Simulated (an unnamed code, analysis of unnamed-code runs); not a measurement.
**Hf_S in monolayer HfS2: energy, spin and levels**

We look for the structure, spin, formation energy and gap states of neutral Hf_S in monolayer HfS2. Model: a cell of 27 host atoms with 1 S taken out and 1 Hf put in.

Program: the unnamed code. Level of theory: plane-wave PAW DFT, PBEsol; supercells relaxed in a periodic cell with vacuum, the primitive cell and the final single points with the Coulomb interaction cut along the normal. Results are calculated unless marked as measured.

## Step 1: Set-up

The cell holds 27 atoms: 10 Hf and 17 S. Its edges and angles: a = 10.791 Å, b = 10.791 Å, c = 33.000 Å, α = 90.0°, β = 90.0°, γ = 120.0°. It derives from HfS2 (HfS2 monolayer (from P-3m1)), repeated 3×3×1. Vacuum lies along c. Nearest the centre at fractional (0.556, 0.444, 0.544): Hf14 at 0.00 Å, Hf10 at 2.53 Å, Hf13 at 2.53 Å, Hf1 at 2.53 Å, S12 at 3.56 Å, S24 at 3.56 Å, S15 at 3.56 Å, S11 at 3.60 Å.

Coordinates:

```xyz
27
Lattice="10.7913 0.0000 0.0000 -5.3957 9.3456 0.0000 0.0000 0.0000 33.0000" Properties=species:S:1:pos:R:3
Hf    1.7986    3.1152   16.5000
S     1.7986    1.0384   17.9457
S     0.0000    2.0768   15.0543
Hf    0.0000    6.2304   16.5000
S     0.0000    4.1536   17.9457
S    -1.7986    5.1920   15.0543
Hf   -1.7986    9.3456   16.5000
S    -1.7986    7.2688   17.9457
S    -3.5971    8.3072   15.0543
Hf    5.3957    3.1152   16.5000
S     5.3957    1.0384   17.9457
S     3.5971    2.0768   15.0543
Hf    3.5971    6.2304   16.5000
Hf    3.5971    4.1536   17.9457
S     1.7986    5.1920   15.0543
Hf    1.7986    9.3456   16.5000
S     1.7986    7.2688   17.9457
S     0.0000    8.3072   15.0543
Hf    8.9928    3.1152   16.5000
S     8.9928    1.0384   17.9457
S     7.1942    2.0768   15.0543
Hf    7.1942    6.2304   16.5000
S     7.1942    4.1536   17.9457
S     5.3957    5.1920   15.0543
Hf    5.3957    9.3456   16.5000
S     5.3957    7.2688   17.9457
S     3.5971    8.3072   15.0543
```

The cell's shortest repeat is 10.8 Å.

## Step 2: The perfect sheet

One layer is cut from the bulk crystal and relaxed, atoms and in-plane cell, with the Coulomb interaction cut along the normal so that the layer doesn't feel its images.

Contents of cell/input.yaml:

```yaml
crystal:
  lattice:
    - [3.639664, 0.0, 0.0]
    - [-1.819832, 3.152042, 0.0]
    - [0.0, 0.0, 26.858806]
  atoms:
    - { symbol: Hf, position: [1.0, 1.0, 0.5] }
    - { symbol: S, position: [0.6666667, 0.3333333, 0.5532192] }
    - { symbol: S, position: [0.3333333, 0.6666667, 0.4467808] }
  periodic: [true, true, false]
basis:
  ecutwfc: 420
  xc_grid: 2
hamiltonian:
  xc: pbesol
kpoints:
  mp_grid: { grid: [10, 10, 1] }
scf:
  occupations: { method: fermi_dirac, width: 0.02 }
  max_iter: 80
relax:
  f_tol: 0.005
  max_steps: 60
  cell: {}
output:
  forces: true
checkpoint:
  write: "../cell.run"
  compress: false
  write_wavefunctions: false
  write_every: 100000
```

On the command line:

```bash
$ dft run input.yaml --threads 4 --pin off --max-ram 10362MiB --backend cpu --events-out ev --progress --plain --runs-dir out
```

Numbers of over 12 decimals in the logs are rounded to 6 here.

What it wrote:

```text
[... repeated set-up lines and file paths are left out, and long positions are rounded to six places ...]
Warning: crystal.periodic: the lattice vector that does not repeat stood 0.000° off the slab's normal, 26.859 Å along it as the deck builds it. [...]
crystal.periodic: the lattice vector that does not repeat stood 0.000° off the slab's normal, 26.859 Å along it as the deck builds it. [...]
Engine: dft, aarch64-unknown-linux-gnu
Pseudopotentials: kind: paw
Pseudopotential: Hf, paw, valence charge 26, recommended cutoff 420 eV (normal), Hf.paw
Pseudopotential: S, paw, valence charge 6, recommended cutoff 420 eV (normal), S.paw
Functional definition: PBEsol
  exchange = pbesol_x
  correlation = pbesol_c
Crystal: 3 atoms, lattice volume = 338.637 Å³
Basis set: ecut = 420 eV, 6519 PW (Γ), exchange–correlation on 50×50×400 points (8 copies of the dense FFT grid, shifted against one another)
Bands: 23, of which v1, the nominal top of the filled ones, is band 19 counted from 1 (18 counted from 0)
Symmetry: 12 space group operations
Space group: P-3m1 (ITA 164), of the structure as read, at distance tolerance 7.0e-5 Å
k-points: 14 of 100
Non-local potential: Hf, projectors of the file, l = 0: 3, l = 1: 2, l = 2: 2, l = 3: 3
Non-local potential: S, projectors of the file, l = 0: 2, l = 1: 2, l = 2: 2
PAW form: soft (Blöchl's): semilocal exchange-correlation on the pseudo side does not see the compensation charge
PAW frozen core: Hf, regenerated for the run's functional, and the local potential with it (the file was generated under x = pbe(κ = 0.804, μ = 0.219515), c = pbe(β = 0.066725))
PAW frozen core: S, regenerated for the run's functional, and the local potential with it (the file was generated under x = pbe(κ = 0.804, μ = 0.219515), c = pbe(β = 0.066725))
PAW one-centre angular grid: Hf, 590 points (default); XC on 64 Gauss nodes
PAW one-centre angular grid: S, 110 points (default); XC on 64 Gauss nodes
Initial density: superposition of atomic densities (neutral atoms: chi_scale 0, normalization atom), corrected by the library's trained network
Initial wavefunctions: pseudopotential atomic-orbital guess
Functional: x = pbesol(κ = 0.804, μ = 0.123457), c = pbesol(β = 0.046)
SCF iter   1: F=—  HF=-17372.537977 eV  |F-HF|=—  |Δ(HF+E_count)|=         —  Δρ=2.61e-3  dr2=4.48e-2  ethr=1.77e-3  ⟨swp⟩=13.9  Hψ=2446  notcnv=0
preconditioner: auto → none  [insulator: Δε(μ)=1.138 eV  Ē_g=11.616 eV  σ=0.020 eV  W_gap=1.00  n_scr=16 (ndim 8)  ℏωp=11.1 eV  f_vac=0.783  D(μ)=0.00/eV (n_scr^D=0)  ε∞_Penn≈1.9]
SCF iter   2: F=—  HF=-17372.536877 eV  |F-HF|=—  |Δ(HF+E_count)|=   1.10e-3  Δρ=1.73e-3  dr2=3.56e-2  ethr=1.18e-4  ⟨swp⟩=4.6  Hψ=953  notcnv=0
[...]
relax step   1: F+E_penalty+E_count = -17372.52988193 eV  Δ(F+E_penalty+E_count) = +0.000e0 eV  max|allowed force component| = 4.024e-2 eV/Å  Δτ_max = 0.0000 Å  P = -1.201 N/m  Ω = 338.637 Å³  fix = [c, alpha, beta]  reactions: c +0.000 N/m  (8 SCF iters, dr2 threshold 1.00e-7 eV, accepted)
[...]
relax step   2: F+E_penalty+E_count = -17372.53950016 eV  Δ(F+E_penalty+E_count) = -9.618e-3 eV  max|allowed force component| = 3.901e-2 eV/Å  Δτ_max = 0.0196 Å  P = -0.086 N/m  Ω = 330.722 Å³  energy of the carried Pulay correction = +2.228e-4 eV  fix = [c, alpha, beta]  reactions: c -0.000 N/m  (6 SCF iters, dr2 threshold 3.00e-7 eV, accepted)
[...]
relax step   5: F+E_penalty+E_count = -17372.53940514 eV  Δ(F+E_penalty+E_count) = +2.188e-4 eV  max|allowed force component| = 6.462e-5 eV/Å  Δτ_max = 0.0000 Å  P = -0.001 N/m  Ω = 330.765 Å³  fix = [c, alpha, beta]  reactions: c -0.000 N/m  stress off target by 1.08e-3 N/m on what of the cell is left free  SCF on the basis re-selected at this cell (its energy is not comparable with the rows above)  (6 SCF iters)
basis re-selected at this cell: Δ(F+E_penalty+E_count) = +2.188e-4 eV, ΔP = -0.000 N/m vs the last step (what re-selecting the basis moved, of the pressure what is left beyond the Pulay correction that the steps carried, after the strain that the cell walked [...]
SCF converged after 6 iterations
Free energy (F): -17372.539405 eV
Harris-Foulkes:  -17372.539405 eV  (|F-HF|=2.91e-11)
Internal energy: -17372.539405 eV  (E = F + TS)
E sigma→0 (E₀):  -17372.539405 eV
Fermi energy:    -5.749372 eV
--- Per-component energies (eV) ---
  E_band       = -787.597938
  E_kinetic    = 634.891793
  E_local      = -79603.916753  (includes V_loc(G=0)·N_el)
  E_nonlocal   = -1180.780519
  E_hartree    = 39195.424443
  E_xc         = -489.580646
  E_vxc        = -440.151699  (∫ρ·V_xc dr)
  E_paw        = -7974.935104  (= ΣΔE_a)
  E_vpaw       = 1411.510473  (= ΣTr[D̂ρ^β])
  E_aug_tail   = 0.000002  (compensation charges beyond the density's cutoff)
  E_ewald      = 32044.982388
  E_core_change = 1.374990  (= ΣΔE_core)
  E_smearing   = -0.000000  (= −TS)
  E_closure    = 0.000000  (closes the sum)
  Σ components = -17372.539405   (vs F -17372.539405, Δ=0.00e0)
--- Forces (eV/Å), atoms counted from 1 ---
  atom   1  Hf     0.00000000     0.00000000     0.00000000
  atom   2  S     -0.00000000     0.00000000     0.00006462
  atom   3  S     -0.00000000    -0.00000000    -0.00006462
  max |Σ_I F_I| component: 1.85e-17 eV/Å
--- 2D stress c σ (N/m, compression-positive) ---
       -0.001076      -0.000000       0.000000
        0.000000      -0.001076       0.000000
        0.000000       0.000000      -0.000000
  P = ½ c Tr σ = -0.0011 N/m
--- Relaxed structure (4 steps of the walk, 3 accepted, 1 SCFs on fresh bases) ---
  F+E_penalty+E_count = -17372.53940514 eV   max|allowed force component| = 6.462e-5 eV/Å   (the final SCF, on the basis selected at the relaxed cell)
  cell:  # Å, volume = 330.7648 Å³
    - [3.597109, 0.0, 0]
    - [-1.798555, 3.115188, 0]
    - [0, 0, 29.517617]
  atoms:
    - { symbol: Hf, position: [1.0, 1.0, 0.454962] }
    - { symbol: S, position: [0.666667, 0.333333, 0.503939] }
    - { symbol: S, position: [0.333333, 0.666667, 0.405986] }
```

Elapsed: 7.3 s, on 4 threads of Arm Neoverse V2, shared host; peak memory 0.65 GiB; 27 s of CPU time.

The in-plane vectors went from 3.640 and 3.640 Å, as in the bulk, to 3.597 and 3.597 Å; the layer is 2.89 Å thick between its outer atoms.

## Step 3: Does the sheet stay flat and symmetric?

The defect-free supercell is relaxed from atoms displaced by 0.08 Å at random. A buckling or a charge-density wave of the sheet itself would otherwise be counted to the defect.

Contents of pristine.relax/input.yaml:

```yaml
crystal:
  lattice:
    - [10.7913284306, 0.0, 0.0]
    - [-5.3956642153, 9.3455645614, 0.0]
    - [0.0, 0.0, 15.0]
  atoms:
    - { symbol: Hf, position: [0.3333333333, 0.3333333333, 0.5] }
    - { symbol: S, position: [0.2222222222, 0.1111111111, 0.5963780458] }
    - { symbol: S, position: [0.1111111111, 0.2222222222, 0.4036219542] }
    - { symbol: Hf, position: [0.3333333333, 0.6666666667, 0.5] }
[... 17 atom lines left out ...]
    - { symbol: Hf, position: [1.0, 0.6666666667, 0.5] }
    - { symbol: S, position: [0.8888888889, 0.4444444444, 0.5963780458] }
    - { symbol: S, position: [0.7777777778, 0.5555555556, 0.4036219542] }
    - { symbol: Hf, position: [1.0, 1.0, 0.5] }
    - { symbol: S, position: [0.8888888889, 0.7777777778, 0.5963780458] }
    - { symbol: S, position: [0.7777777778, 0.8888888889, 0.4036219542] }
basis:
  ecutwfc: 420
  xc_grid: 2
hamiltonian:
  xc: pbesol
kpoints:
  mp_grid: { grid: [2, 2, 1] }
scf:
  occupations: { method: fermi_dirac, width: 0.01 }
  max_iter: 80
output:
  forces: true
relax:
  f_tol: 0.015
  max_steps: 100
  random_displacement: { amplitude: 0.08, seed: 5762 }
```

What it wrote:

```text
[...]
Crystal: 27 atoms, lattice volume = 1512.766 Å³
Basis set: ecut = 420 eV, 29463 PW (Γ), exchange–correlation on 150×150×216 points (8 copies of the dense FFT grid, shifted against one another)
Bands: 206, of which v1, the nominal top of the filled ones, is band 171 counted from 1 (170 counted from 0)
Symmetry: 1 space group operations
k-points: 4
[...]
SCF iter   1: F=—  HF=-156352.073195 eV  |F-HF|=—  |Δ(HF+E_count)|=         —  Δρ=3.28e-3  dr2=3.03e-1  ethr=1.77e-3  ⟨swp⟩=7.2  Hψ=3322  notcnv=0  defer=53
[...]
SCF iter   7: F=-156352.037261 eV  HF=-156352.037259 eV  |F-HF|=1.67e-6  |Δ(HF+E_count)|=   2.42e-6  Δρ=9.90e-6  dr2=2.25e-6  ethr=1.64e-9  ⟨swp⟩=5.0  Hψ=2829  notcnv=0
SCF 1 converged in 7 iterations: F = -156352.037261 eV  dr2 = 2.25e-6
[...]
- { symbol: Hf, position: [0.332996, 0.666460, 0.500179] }
    - { symbol: S, position: [0.221896, 0.444264, 0.596521] }
    - { symbol: S, position: [0.110765, 0.555325, 0.403863] }
    - { symbol: Hf, position: [0.333000, 0.999790, 0.500219] }
    - { symbol: S, position: [0.221868, 0.777555, 0.596500] }
    - { symbol: S, position: [0.110782, 0.888714, 0.403870] }
    - { symbol: Hf, position: [0.666325, 0.333131, 0.500240] }
    - { symbol: S, position: [0.555201, 0.110894, 0.596545] }
    - { symbol: S, position: [0.444128, 0.222037, 0.403903] }
    - { symbol: Hf, position: [0.666331, 0.666464, 0.500308] }
[...]
- { symbol: Hf, position: [0.666334, 0.999791, 0.500226] }
[...]
- { symbol: Hf, position: [0.999650, 0.333134, 0.500227] }
[...]
- { symbol: Hf, position: [0.999663, 0.666471, 0.500150] }
    - { symbol: S, position: [0.888586, 0.444286, 0.596527] }
    - { symbol: S, position: [0.777376, 0.555350, 0.403916] }
    - { symbol: Hf, position: [0.999669, 0.999806, 0.500213] }
    - { symbol: S, position: [0.888619, 0.777589, 0.596546] }
    - { symbol: S, position: [0.777409, 0.888643, 0.403932] }
[key lines of the parts left out:]
SCF converged after 6 iterations
Free energy (F): -156352.735761 eV
Fermi energy:    0.303368 eV
```

Elapsed: 73 s, on 4 threads; peak memory 5.1 GiB.

A first try of the k-points missed the dense mesh's energy by 78 meV an atom, so the mesh was refined. At a 2×2×1 Γ-centred mesh the symmetric supercell lies within 5 meV an atom of the primitive cell's dense mesh.

It returns to the energy of the symmetric cell, so the symmetric sheet is kept as the host.

## Step 4: Band edges against the vacuum level

With the interaction cut along the normal, the potential far from the sheet is the zero of energy, so band edges and defect states of different cells share one scale, as long as a cell has no dipole along the normal.

Contents of host/input.yaml:

```yaml
crystal:
  lattice:
    - [3.5971094769, 0.0, 0.0]
    - [-1.7985547384, 3.1151881871, 0.0]
    - [0.0, 0.0, 33.0]
  atoms:
    - { symbol: Hf, position: [1.0, 1.0, 0.5] }
    - { symbol: S, position: [0.6666666667, 0.3333333333, 0.5438082026] }
    - { symbol: S, position: [0.3333333333, 0.6666666667, 0.4561917974] }
  periodic: [true, true, false]
basis:
  ecutwfc: 420
  xc_grid: 2
hamiltonian:
  xc: pbesol
kpoints:
  mp_grid: { grid: [6, 6, 1] }
  band_path: { path: [VBM, CBM], npoints: 1 }
scf:
  occupations: { method: fixed }
  max_iter: 80
output:
  forces: true
  eigenvalues: true
  write_potential: true
  volumetric_format: npy
```

What it wrote:

```text
[...]
Crystal: 3 atoms, lattice volume = 369.787 Å³
Basis set: ecut = 420 eV, 7155 PW (Γ), exchange–correlation on 50×50×450 points (8 copies of the dense FFT grid, shifted against one another)
Bands: 23, of which v1, the nominal top of the filled ones, is band 19 counted from 1 (18 counted from 0)
Symmetry: 12 space group operations
[...]
k-points: 7 of 36
[...]
SCF iter   1: F=—  HF=-17372.530926 eV  |F-HF|=—  |Δ(HF+E_count)|=         —  Δρ=2.19e-3  dr2=3.30e-2  ethr=1.77e-3  ⟨swp⟩=7.3  Hψ=878  notcnv=0  defer=13
[...]
SCF iter   7: F=-17372.526195 eV  HF=-17372.526195 eV  |F-HF|=9.77e-8  |Δ(HF+E_count)|=   1.16e-7  Δρ=1.85e-6  dr2=8.25e-9  ethr=2.63e-10  ⟨swp⟩=28.9  Hψ=2145  notcnv=0
SCF 1 converged in 7 iterations: F = -17372.526195 eV  dr2 = 8.25e-9
[...]
NSCF: frozen V_eff on 7 k-points
[...]
SCF converged after 7 iterations
Free energy (F): -17372.526195 eV
[...]
Internal energy: -17372.526195 eV  (E = F + TS)
E sigma→0 (E₀):  -17372.526195 eV
Fermi energy:    -6.289797 eV
[...]
--- Forces (eV/Å), atoms counted from 1 ---
  atom   1  Hf     0.00000000     0.00000000     0.00000000
  atom   2  S     -0.00000000    -0.00000000    -0.01035406
  atom   3  S      0.00000000     0.00000000     0.01035406
  max |Σ_I F_I| component: 4.63e-18 eV/Å
--- Band table (eV; the first three rows and the last of 7) ---
[...]
[... further k-points left out ...]
```

The job ended after 2.8 s (4 threads; peak memory 0.62 GiB; 9.5 s of CPU time).

The band edges were searched for over the zone, on the density of this mesh. The valence top lies 6.29 eV and the conduction bottom 5.20 eV below the vacuum level: a gap of 1.09 eV.

[end of part 1 of 2]

[Logs are printed without paths, hosts, clocks, repeated set-up lines and the standing remarks that a program may print on its own settings, such as how far it seeks lower states.]

[Hosts, paths, dates, database ids (printed as entryN), source tags and the programs' standing remarks are cut or masked in the printed files.]

[Maps of the electrostatic potential energy from the unnamed code leave out the sawtooth potential of an applied field or a dipole correction, so their vacuum need not be flat.]
